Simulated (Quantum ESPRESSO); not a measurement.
# Angle-resolved view of the (110) face of zinc-blende BN (18-atom slab), part 3 of 5

Aim: the bands that angle-resolved photoemission would see on the (110) face of zinc-blende BN (18-atom slab), and the vacuum level.

Quantum ESPRESSO 7.5; DFT, PBEsol, plane waves, ultrasoft GBRV pseudopotentials, scalar-relativistic.

So far, gap on the k-mesh (eV): step 2 (relaxation) 2.40; step 3 (self-consistent run) 2.40.

## (5) Projected DOS and spectra

projwfc.x splits the states by atom and shell, which the spectra need, since each shell has its own cross section.

The input, projwfc.in:

```
&projwfc
  prefix = 'pes'
  outdir = './tmp'
  filpdos = 'pes'
  ngauss = 0
  degauss = 0.00882
  DeltaE = 0.05
  Emin = -26.93
  Emax = 15.07
/
```

The run is started by

```
$ OMP_NUM_THREADS=1 mpirun -n 4 projwfc.x -in projwfc.in > projwfc.out
```

Output:

```text
[banner, memory and clock lines left out]
Program PROJWFC v.7.5 starts

          URL

     ./tmp/pes.save/

     IMPORTANT: XC functional enforced from input :
     Exchange-correlation= PBESOL
                           (   1   4  10   8   0   0   0)
     Any further DFT definition will be discarded
     Please, verify this is what you really want

     negative rho (up, down):  4.661E-04 0.000E+00

     Gaussian broadening (read from input): ngauss,degauss=   0    0.008820

     Calling projwave ....
     one sub-group per band group will be used

     linear algebra parallelized on   4 procs

  Problem Sizes
  natomwfc =           72
  nx       =           36
  nbnd     =           50
  nkstot   =           30
  npwx     =         1684
  nkb      =          144

     Atomic states used for projection
     (read from pseudopotential files):

     state #   1: atom   1 (N  ), wfc  1 (l=0 m= 1)
     state #   2: atom   1 (N  ), wfc  2 (l=1 m= 1)
     state #   3: atom   1 (N  ), wfc  2 (l=1 m= 2)
     state #   4: atom   1 (N  ), wfc  2 (l=1 m= 3)
     state #   5: atom   2 (B  ), wfc  1 (l=0 m= 1)
     state #   6: atom   2 (B  ), wfc  2 (l=1 m= 1)
     state #   7: atom   2 (B  ), wfc  2 (l=1 m= 2)
     state #   8: atom   2 (B  ), wfc  2 (l=1 m= 3)
     state #   9: atom   3 (B  ), wfc  1 (l=0 m= 1)
     state #  10: atom   3 (B  ), wfc  2 (l=1 m= 1)
     state #  11: atom   3 (B  ), wfc  2 (l=1 m= 2)
     state #  12: atom   3 (B  ), wfc  2 (l=1 m= 3)
     state #  13: atom   4 (N  ), wfc  1 (l=0 m= 1)
     state #  14: atom   4 (N  ), wfc  2 (l=1 m= 1)
     state #  15: atom   4 (N  ), wfc  2 (l=1 m= 2)
     state #  16: atom   4 (N  ), wfc  2 (l=1 m= 3)
     state #  17: atom   5 (B  ), wfc  1 (l=0 m= 1)
     state #  18: atom   5 (B  ), wfc  2 (l=1 m= 1)
     state #  19: atom   5 (B  ), wfc  2 (l=1 m= 2)
     state #  20: atom   5 (B  ), wfc  2 (l=1 m= 3)
     state #  21: atom   6 (N  ), wfc  1 (l=0 m= 1)
     state #  22: atom   6 (N  ), wfc  2 (l=1 m= 1)
     state #  23: atom   6 (N  ), wfc  2 (l=1 m= 2)
     state #  24: atom   6 (N  ), wfc  2 (l=1 m= 3)
     state #  25: atom   7 (B  ), wfc  1 (l=0 m= 1)
     state #  26: atom   7 (B  ), wfc  2 (l=1 m= 1)
     state #  27: atom   7 (B  ), wfc  2 (l=1 m= 2)
     state #  28: atom   7 (B  ), wfc  2 (l=1 m= 3)
     state #  29: atom   8 (N  ), wfc  1 (l=0 m= 1)
     state #  30: atom   8 (N  ), wfc  2 (l=1 m= 1)
     state #  31: atom   8 (N  ), wfc  2 (l=1 m= 2)
     state #  32: atom   8 (N  ), wfc  2 (l=1 m= 3)
[...]
state #  57: atom  15 (B  ), wfc  1 (l=0 m= 1)
     state #  58: atom  15 (B  ), wfc  2 (l=1 m= 1)
     state #  59: atom  15 (B  ), wfc  2 (l=1 m= 2)
     state #  60: atom  15 (B  ), wfc  2 (l=1 m= 3)
     state #  61: atom  16 (N  ), wfc  1 (l=0 m= 1)
     state #  62: atom  16 (N  ), wfc  2 (l=1 m= 1)
     state #  63: atom  16 (N  ), wfc  2 (l=1 m= 2)
     state #  64: atom  16 (N  ), wfc  2 (l=1 m= 3)
     state #  65: atom  17 (B  ), wfc  1 (l=0 m= 1)
     state #  66: atom  17 (B  ), wfc  2 (l=1 m= 1)
     state #  67: atom  17 (B  ), wfc  2 (l=1 m= 2)
     state #  68: atom  17 (B  ), wfc  2 (l=1 m= 3)
     state #  69: atom  18 (N  ), wfc  1 (l=0 m= 1)
     state #  70: atom  18 (N  ), wfc  2 (l=1 m= 1)
     state #  71: atom  18 (N  ), wfc  2 (l=1 m= 2)
     state #  72: atom  18 (N  ), wfc  2 (l=1 m= 3)

 k =   0.0000000000  0.0000000000  0.0000000000
==== e(   1) =   -18.69383 eV ====
     psi = 0.099*[#  33]+0.093*[#  37]+0.088*[#  25]+0.088*[#  41]+0.084*[#  29]
          +0.084*[#  45]+0.062*[#  17]+0.062*[#  49]+0.056*[#  21]+0.056*[#  53]
          +0.031*[#   9]+0.031*[#  57]+0.029*[#  13]+0.029*[#  61]+0.014*[#   5]
          +0.014*[#  65]+0.009*[#   6]+0.009*[#  66]+0.009*[#  10]+0.009*[#  58]
          +0.007*[#   1]+0.007*[#  69]+0.006*[#  18]+0.006*[#  50]+0.002*[#   2]
          +0.002*[#  26]+0.002*[#  42]+0.002*[#  70]+0.001*[#  14]+0.001*[#  62]
          +0.001*[#  22]+0.001*[#  54]
    |psi|^2 = 0.997
==== e(   2) =   -18.15839 eV ====
     psi = 0.079*[#  13]+0.079*[#  61]+0.077*[#  21]+0.077*[#  53]+0.067*[#  17]
          +0.067*[#  49]+0.065*[#   9]+0.065*[#  57]+0.046*[#  34]+0.036*[#   5]
          +0.036*[#  65]+0.032*[#  29]+0.032*[#  45]+0.029*[#  26]+0.029*[#  42]
          +0.026*[#  25]+0.026*[#  41]+0.023*[#   1]+0.023*[#  69]+0.016*[#   6]
          +0.016*[#  66]+0.008*[#  38]+0.005*[#   2]+0.005*[#  70]+0.005*[#  30]
          +0.005*[#  46]+0.004*[#  18]+0.004*[#  50]+0.004*[#  10]+0.004*[#  58]

    |psi|^2 = 0.997
==== e(   3) =   -17.32176 eV ====
     psi = 0.091*[#  13]+0.091*[#  61]+0.082*[#  37]+0.057*[#  18]+0.057*[#  50]
          +0.056*[#   9]+0.056*[#  57]+0.049*[#  33]+0.046*[#   5]+0.046*[#  65]
          +0.042*[#  26]+0.042*[#  42]+0.041*[#   1]+0.041*[#  69]+0.026*[#  29]
          +0.026*[#  45]+0.015*[#  25]+0.015*[#  41]+0.013*[#  21]+0.013*[#  53]
          +0.011*[#  22]+0.011*[#  54]+0.010*[#   6]+0.010*[#  66]+0.008*[#  17]
          +0.008*[#  30]+0.008*[#  46]+0.008*[#  49]+0.006*[#   2]+0.006*[#  70]
          +0.003*[#  10]+0.003*[#  58]
    |psi|^2 = 0.996
==== e(   4) =   -16.16085 eV ====
     psi = 0.094*[#  29]+0.094*[#  45]+0.068*[#  34]+0.055*[#  18]+0.055*[#  50]
          +0.055*[#  13]+0.055*[#  61]+0.055*[#   1]+0.055*[#  69]+0.043*[#   5]
[...]
+0.001*[#  60]
    |psi|^2 = 0.996
==== e(   5) =   -14.70761 eV ====
     psi = 0.121*[#  37]+0.105*[#  21]+0.105*[#  53]+0.075*[#   1]+0.075*[#  69]
[...]
+0.002*[#  70]+0.002*[#  29]+0.002*[#  45]
    |psi|^2 = 0.996
==== e(   6) =   -13.54724 eV ====
     psi = 0.109*[#  29]+0.109*[#  45]+0.091*[#  21]+0.091*[#  53]+0.088*[#   1]
[...]
+0.001*[#  30]+0.001*[#  46]+0.001*[#  72]
    |psi|^2 = 0.996
==== e(   7) =   -13.16734 eV ====
     psi = 0.198*[#  37]+0.148*[#  29]+0.148*[#  45]+0.103*[#  36]+0.080*[#  28]
[...]
+0.001*[#   5]+0.001*[#  65]+0.001*[#   1]+0.001*[#  69]
    |psi|^2 = 0.996
==== e(   8) =   -12.93473 eV ====
     psi = 0.137*[#   1]+0.137*[#  69]+0.131*[#  13]+0.131*[#  61]+0.060*[#  12]
[...]
|psi|^2 = 0.995
==== e(   9) =   -12.92096 eV ====
     psi = 0.127*[#  13]+0.127*[#  61]+0.095*[#   1]+0.095*[#  69]+0.069*[#  21]
[...]
+0.002*[#  10]+0.002*[#  58]+0.001*[#   2]+0.001*[#  70]
    |psi|^2 = 0.996
==== e(  10) =    -7.45465 eV ====
     psi = 0.152*[#  40]+0.138*[#  32]+0.138*[#  48]+0.093*[#  24]+0.093*[#  56]
[...]
+0.001*[#  50]
    |psi|^2 = 0.999
==== e(  11) =    -7.02363 eV ====
[...]
psi = 0.090*[#  34]+0.076*[#  32]+0.076*[#  48]+0.053*[#  30]+0.053*[#  46]
[...]
+0.004*[#  68]+0.003*[#  14]+0.003*[#  62]
    |psi|^2 = 0.996
[...]
+0.001*[#  62]+0.001*[#  65]
[...]
+0.003*[#  60]+0.002*[#  32]+0.002*[#  48]+0.001*[#  36]
[...]
+0.002*[#   5]+0.002*[#  65]
[...]
+0.033*[#  59]+0.024*[#   7]+0.024*[#  67]
[...]
+0.013*[#  43]
[...]
+0.003*[#  33]+0.001*[#  25]+0.001*[#  41]
[...]
+0.001*[#   1]+0.001*[#  69]
[...]
+0.038*[#  11]+0.038*[#  59]+0.033*[#  27]+0.033*[#  43]
[...]
+0.005*[#  59]
[...]
+0.001*[#   1]+0.001*[#  69]
[...]
+0.001*[#  52]
[...]
+0.013*[#  15]+0.013*[#  63]+0.004*[#  11]+0.004*[#  59]
[...]
+0.009*[#  51]
[...]
+0.001*[#  29]+0.001*[#  45]+0.001*[#  60]+0.001*[#  68]
[...]
+0.001*[#  20]+0.001*[#  52]+0.001*[#  25]+0.001*[#  41]
[...]
+0.008*[#  51]+0.007*[#  27]+0.007*[#  43]
[...]
+0.006*[#  67]
[...]
+0.004*[#  59]
[...]
+0.001*[#  69]+0.001*[#  28]+0.001*[#  44]
[...]
+0.001*[#   5]+0.001*[#  18]+0.001*[#  50]+0.001*[#  65]
[...]
+0.003*[#  38]+0.002*[#  25]+0.002*[#  41]+0.001*[#  34]
[...]
+0.001*[#  26]+0.001*[#  42]
[...]
+0.001*[#  46]
[...]
+0.001*[#  12]+0.001*[#  60]+0.001*[#   5]+0.001*[#  65]
[...]
+0.001*[#  52]+0.001*[#  57]
[...]
+0.001*[#  44]+0.001*[#  61]
[...]
+0.002*[#   9]+0.002*[#  57]+0.001*[#  30]+0.001*[#  46]
[...]
+0.002*[#  48]+0.002*[#   8]+0.002*[#  68]
[...]
+0.004*[#  67]
[...]
+0.003*[#  48]
[...]
k =   0.0000000000  0.0883883201  0.0000000000
[...]
+0.001*[#  14]+0.001*[#  62]+0.001*[#  24]+0.001*[#  56]
[...]
+0.001*[#  56]+0.001*[#  64]
[...]
+0.002*[#  10]+0.002*[#  58]+0.001*[#  28]+0.001*[#  44]
[...]
+0.003*[#  68]+0.002*[#   6]+0.002*[#  66]
[...]
+0.001*[#  60]+0.001*[#  72]
[...]
+0.002*[#  64]+0.001*[#  26]+0.001*[#  42]
[...]
+0.002*[#  42]+0.002*[#  72]+0.001*[#  38]
[...]
+0.002*[#  62]
[...]
+0.002*[#   9]+0.002*[#  57]+0.001*[#  16]+0.001*[#  64]
[...]
+0.001*[#   2]
[...]
+0.002*[#  61]+0.001*[#   6]+0.001*[#  66]
[...]
+0.001*[#  52]+0.001*[#  29]+0.001*[#  45]
[...]
+0.001*[#  60]
[...]
+0.003*[#  68]+0.002*[#   9]+0.002*[#  57]
[...]
+0.033*[#  59]+0.024*[#   7]+0.024*[#  67]
[...]
+0.036*[#  11]+0.036*[#  59]+0.033*[#  27]+0.033*[#  43]
[...]
+0.001*[#  20]+0.001*[#  52]
[...]
+0.016*[#  15]+0.016*[#  63]+0.005*[#  11]+0.005*[#  59]
[...]
+0.002*[#  58]+0.002*[#  65]
[...]
+0.002*[#  17]+0.002*[#  49]
[...]
k =   0.0000000000  0.1767766402  0.0000000000
[...]
+0.003*[#  61]+0.002*[#  34]
[...]
+0.003*[#  12]+0.003*[#  60]
[...]
+0.002*[#  16]+0.002*[#  64]
[...]
+0.001*[#  41]+0.001*[#  44]
[...]
+0.002*[#   9]+0.002*[#  57]+0.001*[#  25]+0.001*[#  41]
[...]
+0.001*[#  14]+0.001*[#  62]+0.001*[#  26]+0.001*[#  42]
[...]
+0.001*[#  30]+0.001*[#  46]+0.001*[#  26]+0.001*[#  42]
[...]
[... cut ...]
9]+0.013*[#  45]+0.012*[#   8]
[...]
+0.001*[#  49]
[...]
+0.005*[#  17]+0.005*[#  49]+0.003*[#  23]+0.003*[#  55]
[...]
+0.001*[#  53]
[...]
+0.002*[#  61]
[...]
+0.001*[#  61]
[...]
+0.003*[#  11]+0.003*[#  59]+0.002*[#   6]+0.002*[#  66]
[...]
+0.001*[#  53]
[...]
+0.001*[#  59]
[...]
+0.001*[#   9]+0.001*[#  57]
[...]
+0.002*[#  20]+0.002*[#  52]+0.001*[#   6]+0.001*[#  66]
[...]
+0.002*[#  49]+0.002*[#  20]+0.002*[#  52]
[...]
+0.002*[#  43]+0.001*[#  32]+0.001*[#  48]
[...]
+0.001*[#   9]+0.001*[#  57]
[...]
+0.002*[#  71]+0.002*[#  20]+0.002*[#  52]
[...]
+0.002*[#  22]+0.002*[#  54]
[...]
+0.005*[#  62]+0.003*[#  23]+0.003*[#  55]
[...]
+0.002*[#  72]+0.001*[#  12]+0.001*[#  60]
[...]
+0.001*[#  64]
    |psi|^2 = 0.867
==== e(  45) =    11.13605 eV ====
     psi = 0.118*[#  17]+0.118*[#  49]+0.091*[#  33]+0.046*[#  39]+0.040*[#  14]
[...]
+0.002*[#  71]+0.002*[#  13]+0.002*[#  61]
    |psi|^2 = 0.659
==== e(  46) =    11.16531 eV ====
     psi = 0.063*[#   9]+0.063*[#  57]+0.059*[#  26]+0.059*[#  42]+0.046*[#  25]
[...]
+0.006*[#   4]+0.006*[#  72]+0.004*[#  24]+0.004*[#  56]
    |psi|^2 = 0.733
==== e(  47) =    11.67781 eV ====
     psi = 0.104*[#  25]+0.104*[#  41]+0.052*[#  38]+0.051*[#  10]+0.051*[#  58]
[...]
+0.001*[#  60]
    |psi|^2 = 0.691
==== e(  48) =    11.92558 eV ====
     psi = 0.122*[#  28]+0.122*[#  44]+0.054*[#  12]+0.054*[#  60]+0.045*[#  31]
[...]
+0.004*[#  67]+0.003*[#  26]+0.003*[#  42]
    |psi|^2 = 0.805
==== e(  49) =    12.10118 eV ====
     psi = 0.065*[#   5]+0.065*[#  65]+0.065*[#  33]+0.043*[#  27]+0.043*[#  43]
[...]
+0.004*[#  39]+0.001*[#   6]+0.001*[#  66]
    |psi|^2 = 0.783
==== e(  50) =    12.24421 eV ====
     psi = 0.128*[#  17]+0.128*[#  49]+0.054*[#  14]+0.054*[#  62]+0.044*[#  18]
          +0.044*[#  50]+0.025*[#  23]+0.025*[#  55]+0.021*[#   5]+0.021*[#  65]
          +0.019*[#   6]+0.019*[#  66]+0.018*[#  34]+0.012*[#   8]+0.012*[#  68]
          +0.004*[#  29]+0.004*[#  45]+0.004*[#  27]+0.004*[#  43]+0.003*[#  32]
          +0.003*[#  48]+0.002*[#  13]+0.002*[#  61]+0.001*[#  20]+0.001*[#  52]
          +0.001*[#  16]+0.001*[#  64]
    |psi|^2 = 0.656

 k =  -0.5000000000  0.1767766402  0.0000000000
==== e(   1) =   -14.82755 eV ====
     psi = 0.188*[#  29]+0.188*[#  45]+0.082*[#  27]+0.082*[#  43]+0.074*[#  13]
          +0.074*[#  61]+0.050*[#  33]+0.033*[#  11]+0.033*[#  59]+0.033*[#  17]
          +0.033*[#  49]+0.021*[#  36]+0.015*[#  39]+0.014*[#  20]+0.014*[#  52]
          +0.010*[#  23]+0.010*[#  55]+0.006*[#   5]+0.006*[#  65]+0.005*[#   6]
          +0.005*[#  66]+0.004*[#   8]+0.004*[#  68]+0.002*[#  18]+0.002*[#  50]
          +0.002*[#   3]+0.002*[#  71]+0.001*[#  14]+0.001*[#  62]
    |psi|^2 = 0.996
==== e(   2) =   -14.73272 eV ====
     psi = 0.239*[#  37]+0.128*[#  21]+0.128*[#  53]+0.104*[#  35]+0.059*[#  19]
          +0.059*[#
```

Elapsed: 1.9 s, on 4 MPI ranks of Arm Neoverse V2, shared host; 7.7 s of CPU time.

Numbers from this step:

- zero of energy: valence-band maximum
- gap from the DOS mesh: 2.403 eV
- share of occupied states in no projected shell: 0.0038 of the occupied states in the window

The DOS has structure finer than the step of the table below, so its rows give means over 1 eV, whole bins alone (the curve runs from -20.8 to 8.83 eV). Peaks (eV: height): total -8.7: 9.32, -5.2: 8.88, -4.1: 9.72, -3.0: 9.29; N 2p -8.7: 5.74, -4.1: 6.58, -3.0: 6.66, -0.3: 7.54; B 2p -4.1: 2.65, 4.8: 3.58, 7.9: 2.65, 8.6: 2.86; B 2s -9.2: 0.699, -8.7: 1.45, -7.2: 0.661, -6.1: 0.578; N 2s -17.4: 1.53, -15.7: 3.10, -15.4: 3.94, -14.6: 3.56.

Table of DOS by E, zero at the valence-band maximum; means over each step; values in states/eV/cell:

```tsv
E (eV)	total	N 2p	B 2p	B 2s	N 2s
-20	0.737	0.0252	0.138	0.265	0.306
-19	1.51	0.0861	0.418	0.381	0.620
-18	2.12	0.141	0.640	0.408	0.920
-17	3.02	0.184	0.933	0.439	1.45
-16	4.65	0.199	1.43	0.493	2.51
-15	5.24	0.139	1.75	0.269	3.05
-14	0.720	0.0150	0.263	0.0126	0.426
-13	0	0	0	0	0
-12	0	0	0	0	0
-11	0.333	0.196	0.0725	0.0563	0.00556
-10	2.15	1.24	0.502	0.319	0.0742
-9	5.15	3.09	1.05	0.756	0.229
-8	4.50	2.79	0.790	0.655	0.254
-7	4.92	3.05	1.12	0.483	0.249
-6	5.50	3.48	1.38	0.424	0.190
-5	7.35	4.77	2.01	0.352	0.183
-4	7.58	5.14	2.04	0.246	0.124
-3	7.48	5.35	1.85	0.154	0.0905
-2	4.15	3.17	0.866	0.0513	0.0427
-1	1.80	1.46	0.235	0.0219	0.0617
0	3.08	2.71	0.179	0.0149	0.137
1	0	0	0	0	0
2	0.0401	0.00246	0.0326	0.00103	0.00289
3	0.531	0.0603	0.412	0.0184	0.0274
4	1.41	0.183	1.05	0.0851	0.0560
5	2.46	0.314	1.68	0.151	0.205
6	1.42	0.106	0.666	0.0613	0.262
7	3.02	0.260	1.22	0.124	0.433
8	5.06	0.624	2.10	0.213	0.548
```

Sums over each group's atoms; a table of it gives point samples, which can step over narrow peaks. DOS of the group against E, zero at the valence-band maximum; 7 of 20 lines; values in states/eV:

```tsv
E (eV)	other layers: N 2p	middle: N 2p	middle: B 2p	layer 1: N 2p	layer 3: N 2p	layer 2: N 2p	other layers: B 2p
-20	0.00543	0.00948	0.0557	0.00173	0.00212	0.00157	0.0290
-18	0.0477	0.0563	0.269	0.0121	0.0202	0.0154	0.213
-16	0.0682	0.0693	0.519	0.0220	0.0190	0.0271	0.458
-14	2.8e-4	8.3e-6	0.00261	2.2e-4	3.4e-5	2.2e-5	0.00591
-12	0	0	0	0	0	0	0
-10	0.311	0.445	0.170	0.0425	0.149	0.119	0.132
-8	0.803	1.03	0.300	0.195	0.257	0.351	0.242
-6	1.25	1.38	0.552	0.369	0.405	0.476	0.472
-4	1.78	1.88	0.688	0.560	0.580	0.640	0.739
-2	0.755	1.19	0.296	0.192	0.302	0.262	0.208
0	1.16	0.128	0.0153	0.851	0.125	0.181	0.0618
2	7.3e-6	4.0e-6	1.0e-5	0	1.5e-6	4.3e-6	1.2e-4
4	0.0989	0.0152	0.0101	0.0532	0.00463	0.0411	0.595
6	0.0219	0.0289	0.253	0.00452	0.00707	0.0103	0.157
8	0.186	0.308	0.975	0.0367	0.0883	0.0614	0.612
```

Simulated valence spectra by photon energy, shown to 13 eV, since a deeper line would dwarf them at some energies; the 100 % can be that line's tail at the edge; this run's widths, added to any smearing of the DOS itself: Gaussian 0.45 eV, Lorentzian 0.05 eV plus 0.08 an eV of depth. Intensity against binding energy, zero at the valence-band maximum; values in % of the maximum within 13 eV:

```tsv
binding energy (eV)	21.2 eV	100 eV	150 eV	1486.7 eV	8047.8 eV
-1	1.91	1.76	1.96	2.86	2.88
0	54.7	58.5	58.5	47.3	37.4
1	26.8	23.6	24.9	23.1	17.9
2	56.1	40.1	43.9	37.3	22.4
3	99.2	72.8	78.6	66.5	42.0
4	97.6	72.9	78.7	73.3	52.1
5	89.7	67.4	74.3	81.8	66.3
6	69.0	54.5	61.0	79.2	71.4
7	57.9	48.2	55.0	83.5	81.6
8	52.5	45.0	52.5	88.2	88.8
9	48.5	40.0	47.3	81.2	81.0
10	23.8	19.6	23.7	43.9	45.1
11	8.52	8.39	10.6	26.1	29.9
12	-	5.50	7.69	27.7	35.1
```

Maxima picked by a test of local sharpness, so broad peaks and shoulders can be missing; peaks within 0.45 eV of a curve's cut are left out. Valence peaks, by row:

```tsv
photon energy (eV)	binding energy (eV)	height (% of the maximum within 13 eV)	main shell	its share (%)
21.2	8.497	59.41	N 2p	81.59
21.2	4.147	99.21	N 2p	81.8
21.2	3.097	100	N 2p	83.86
21.2	0.2971	92.53	N 2p	96.14
100	15.3	45.26	N 2s	83.15
100	8.447	50.22	N 2p	73.33
100	4.147	74.18	N 2p	87.29
100	3.147	73.71	N 2p	89.78
100	0.2971	100	N 2p	91.93
150	15.35	71.61	N 2s	87.84
150	8.447	59.02	N 2p	67.21
150	4.197	80.27	N 2p	84.96
150	3.147	79.38	N 2p	88.29
150	0.2971	100	N 2p	88.28
1487	15.45	349.2	N 2s	95.71
1487	8.497	100	N 2s	45.96
1487	7.197	84.73	N 2s	50.16
1487	5.247	83.26	N 2p	40.93
1487	3.147	67.55	N 2p	59.99
1487	0.2971	82.16	N 2s	51.53
8048	15.45	465.5	N 2s	96.96
8048	8.497	100	N 2s	62.09
8048	7.247	84.18	N 2s	68.59
8048	0.2971	66.17	N 2s	83.36
```

The intensity has structure finer than the step of the table below, so its rows give means over 1 eV, whole bins alone (the curve runs from -20.8 to 1.43 eV). Peaks (eV: height): N K -3.1: 99.9, -0.3: 94.0; N K, E along x -4.3: 98.6; N K, E along y -8.6: 61.1, -3.1: 100, -0.3: 115; N K, E along z -3.1: 104, -0.3: 148; B K -15.4: 58.3, -4.2: 99.9.

Shapes are the site's partial DOS without matrix elements, which overweights lines from ligand s bands. The intensity by emission energy less the core level's binding energy, zero at the valence-band maximum; means over each step; 7 of 8 lines; values in % of the unpolarised maximum:

```tsv
emission energy less the core level's binding energy (eV)	N K	N K, E along x	N K, E along y	N K, E along z	B K	B K, E along x	B K, E along y
-20	1.06	1.05	1.03	1.10	10.4	10.9	10.4
-19	1.80	1.78	1.76	1.87	19.1	20.4	19.4
-18	2.62	2.60	2.56	2.69	29.2	31.5	29.6
-17	3.24	3.23	3.19	3.30	40.7	45.0	41.4
-16	3.46	3.31	3.39	3.68	53.7	59.9	54.4
-15	2.96	2.73	2.82	3.33	53.9	62.3	53.9
-14	2.15	2.12	2.04	2.30	26.6	33.3	24.4
-13	2.22	2.39	2.22	2.05	10.0	12.0	9.48
-12	3.57	4.07	3.64	3.00	7.01	8.07	6.76
-11	9.40	11.1	9.68	7.39	11.0	12.6	10.5
-10	24.0	26.5	25.2	20.4	24.6	26.3	23.3
-9	47.4	50.7	50.5	40.9	42.1	42.7	40.3
-8	52.7	59.7	51.4	47.0	43.0	43.0	45.2
-7	55.3	61.8	53.1	51.1	51.7	51.4	53.4
-6	66.8	74.8	64.6	61.1	67.6	71.0	68.5
-5	85.1	93.4	81.8	80.0	90.5	94.0	90.8
-4	93.1	95.6	91.7	92.0	94.1	94.2	91.7
-3	95.0	92.6	95.4	97.2	85.5	83.3	81.7
-2	62.0	62.8	60.9	62.3	45.4	46.7	42.4
-1	37.4	28.4	36.9	46.8	16.6	16.9	15.7
0	48.9	11.1	59.9	75.9	10.7	9.13	10.3
```

The spectra weight each projected shell by its atomic cross section (Dirac–Hartree–Slater) and angular factor, for linear light with the analyser at 54.7° from the polarisation. Broadening, on top of any smearing of the DOS itself: a Gaussian of 0.45 eV and a Lorentzian of 0.05 eV plus 0.08 times the binding energy (full widths). Each atom is damped by exp[−depth/(λ cos θ)], θ = 60° from the normal, λ from the universal curve. Curves are cut 10 eV under the photon energy, above any shell that the free atom's threshold puts out of reach, or at the lower edge of the window: 11.2 eV at 21.2 eV, 20.8 eV at 100 eV, 20.8 eV at 150 eV, 20.8 eV at 1486.7 eV and 20.8 eV at 8047.8 eV. Dipole terms alone, which is rough above 3 keV; no background, satellites or final-state effects.

How the area divides among the shells (%):

```tsv
shell	21.2 eV	100 eV	150 eV	1486.7 eV	8047.8 eV
N 2s	0.0	24.8	34.0	76.3	87.9
N 2p	83.7	64.0	54.9	13.1	2.8
B 2s	2.1	6.6	7.5	10.1	9.2
B 2p	14.3	4.6	3.5	0.5	0.1
```

(Part 3 of 5 ends here.)

[Logs are printed without paths, hosts, clocks, repeated set-up lines and the standing remarks that a program may print on its own settings, such as how far it seeks lower states.]

[Hosts, paths, dates, database ids (printed as entryN), source tags and the programs' standing remarks are cut or masked in the printed files.]

[Maps of the electrostatic potential energy from the unnamed code leave out the sawtooth potential of an applied field or a dipole correction, so their vacuum need not be flat; work functions include it.]
